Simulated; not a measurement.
### Cooling Ge25.8S61.0Sb13.2 (159 atoms) from the melt by DFT dynamics

The cell holds 159 atoms: 41 Ge, 97 S and 21 Sb. Cell: a = 15.245 Å, b = 16.710 Å, c = 15.699 Å, α = 88.9°, β = 88.1°, γ = 91.7°. 159 atoms (41 Ge, 97 S, 21 Sb) packed at random in a cube at 3.36 g/cm^3 and pushed apart as soft spheres; a start for melting by ab initio MD, not an equilibrated structure. The density is a measured one.; then relaxed.

| Property | Result |
| --- | --- |
| method | Kohn-Sham DFT, PBE+D3(BJ), PAW (set soft_2), plane waves (and 1 further level or step) |
| program | unnamed code |
| settings of one run | cutoff 420 eV, 1×1×1 k-mesh, Fermi-Dirac occupations, smearing width 0.05 eV, threads 32, repeats 1×1×1, PAW set soft 2 |
| cost | 8 runs, 31 min in all on 1 × NVIDIA GB200 with 32 threads of Arm Neoverse V2, shared host (the runs of this entry) |
| notes | This run has no spin polarisation although its electron count is odd. One k-point samples the zone, so gaps and level spacings can miss the band edges. The program’s warnings: dispersion switch in reach. Held at 300 K: with the cutoffs above, 61 % of Ge atoms have 3, 67 % of S atoms have 2 and 76 % of Sb atoms have 3 bonded neighbours. Levels near the Fermi energy are neither full nor empty under the smearing, so no gap is quoted. The electron count is odd and the run has no spin polarisation, so levels at the top are partly filled by construction. Only the Γ point is sampled, in a cell whose shortest periodic width is 16 Å, which is coarse for a cell with partly filled levels. The levels lack spin–orbit coupling, which is large for the heavy elements here. |
| mean temperature, second half (liquid at 1200 K) | 1189 K |
| temperature swing, second half (liquid at 1200 K) | 91.41 K |
| mean pressure, second half (liquid at 1200 K) | 0.1712 GPa |
| slope of the conserved energy against time, by least squares (liquid at 1200 K) | -0.3487 meV/atom/ps |
| mean temperature, second half (held at 300 K) | 298.9 K |
| temperature swing, second half (held at 300 K) | 17.61 K |
| slope of the conserved energy against time, by least squares (held at 300 K) | -0.0587 meV/atom/ps |
| energy change in the relaxation (cell and atoms relaxed) | -51.22 meV/atom |
| r.m.s. displacement (cell and atoms relaxed) | 0.628 Å |
| largest displacement (cell and atoms relaxed) | 1.557 Å |
| free energy per atom | -2514.6492 eV/atom |
| density | 3.594 g/cm³ |
| pressure | -0.01801 GPa |
| r.m.s. force component | 0.0102 eV/Å |
| wall time of the 8 DFT runs | 31 min |

Melting at 1600 K: by the end of the lags followed (0.30 ps), the least mobile element has a mean square displacement of 0.84 Å², too little over such short lags to show that the memory of the start is lost. Liquid at 1200 K: by the end of the lags followed (0.30 ps), the least mobile element has a mean square displacement of 0.89 Å², too little over such short lags to show that the memory of the start is lost.

[Hosts, paths, dates, database ids (printed as entryN), source tags and the programs' standing remarks are cut or masked in the printed files.]
